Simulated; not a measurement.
Consider linear K chain, one atom replaced by Co.

The cell holds 14 atoms: 13 K and 1 Co. Its edges and angles: a = 7.500 Å, b = 7.500 Å, c = 58.561 Å, α = 90.0°, β = 90.0°, γ = 90.0°. Vacuum lies along a and b. The structure's axis is c.

```xyz
14
Lattice="7.5000 0.0000 0.0000 0.0000 7.5000 0.0000 0.0000 0.0000 58.5611" Properties=species:S:1:pos:R:3
K     3.7500    3.7500    0.0000
K     3.7500    3.7500    4.2819
K     3.7500    3.7500    8.5639
K     3.7500    3.7500   12.8458
K     3.7500    3.7500   17.1277
K     3.7500    3.7500   21.4097
K     3.7500    3.7500   25.6916
Co    3.7500    3.7500   29.2805
K     3.7500    3.7500   32.8695
K     3.7500    3.7500   37.1514
K     3.7500    3.7500   41.4333
K     3.7500    3.7500   45.7153
K     3.7500    3.7500   49.9972
K     3.7500    3.7500   54.2791
```

Computed with an electronic-structure code: DFT PBE, plane waves, PAW; transmission of a junction in a chain. Settings: lattice sites 14, setting base run, cutoff 420 eV, 1×1×3 k-mesh, Fermi-Dirac occupations, smearing width 0.05 eV, collinear spin, defect one atom replaced by Co, box width 7.5 Å, starting moments on Co, summing to 2 μB. The run is spin-polarised. The program calls the step of the lead's Hamiltonian too large. The largest term of its error estimate for the conductance is 29 %.

Question: Give the transmission against energy at this level of theory.

Each channel passes at most one electron wave, so a value between whole numbers means that at least one channel is partly reflected. The transmission at the Fermi level comes to 0.195 (spin up) and 0.345 (spin down).

The transmission by energy, zero at the Fermi level:

```csv
energy (eV),spin up,spin down
-2.000,0,0
-1.895,0,0
-1.790,0,0
-1.685,0,0
-1.615,0,0
-1.510,0,0
-1.405,0,0
-1.300,0,0
-1.195,0,0
-1.090,0,0
-0.985,0,0
-0.915,0,0
-0.810,0,0
-0.705,0,0
-0.600,0,0
-0.495,0.0877,0.0565
-0.390,0.183,0.124
-0.285,0.296,0.158
-0.215,0.413,0.145
-0.180,0.447,0.138
-0.110,0.387,0.180
-0.005,0.200,0.334
0.100,0.135,0.563
0.170,0.136,0.607
0.205,0.146,0.589
0.310,0.207,0.482
0.415,0.281,0.418
0.485,0.311,0.416
0.590,0.333,0.444
0.695,0.361,0.477
0.800,0.409,0.493
0.905,0.463,0.500
1.010,0.496,0.596
1.115,0.509,0.548
1.185,0.515,0.555
1.290,0.522,0.532
1.395,0.489,0.417
1.500,0,0
1.605,0,0
1.675,0.984,0.246
1.710,0.950,0.977
1.815,0.890,0.899
1.885,0.868,0.883
```

The run (SCF and transmission, PBE, spin-polarised, K13Co, 14 atoms, k-mesh 1×1×3, cutoff 420 eV) took 18 min on 4 threads of Arm Neoverse V1, shared host.

[Logs are printed without paths, hosts, clocks, repeated set-up lines and the standing remarks that a program may print on its own settings, such as how far it seeks lower states.]

[Hosts, paths, dates, database ids (printed as entryN), source tags and the programs' standing remarks are cut or masked in the printed files.]
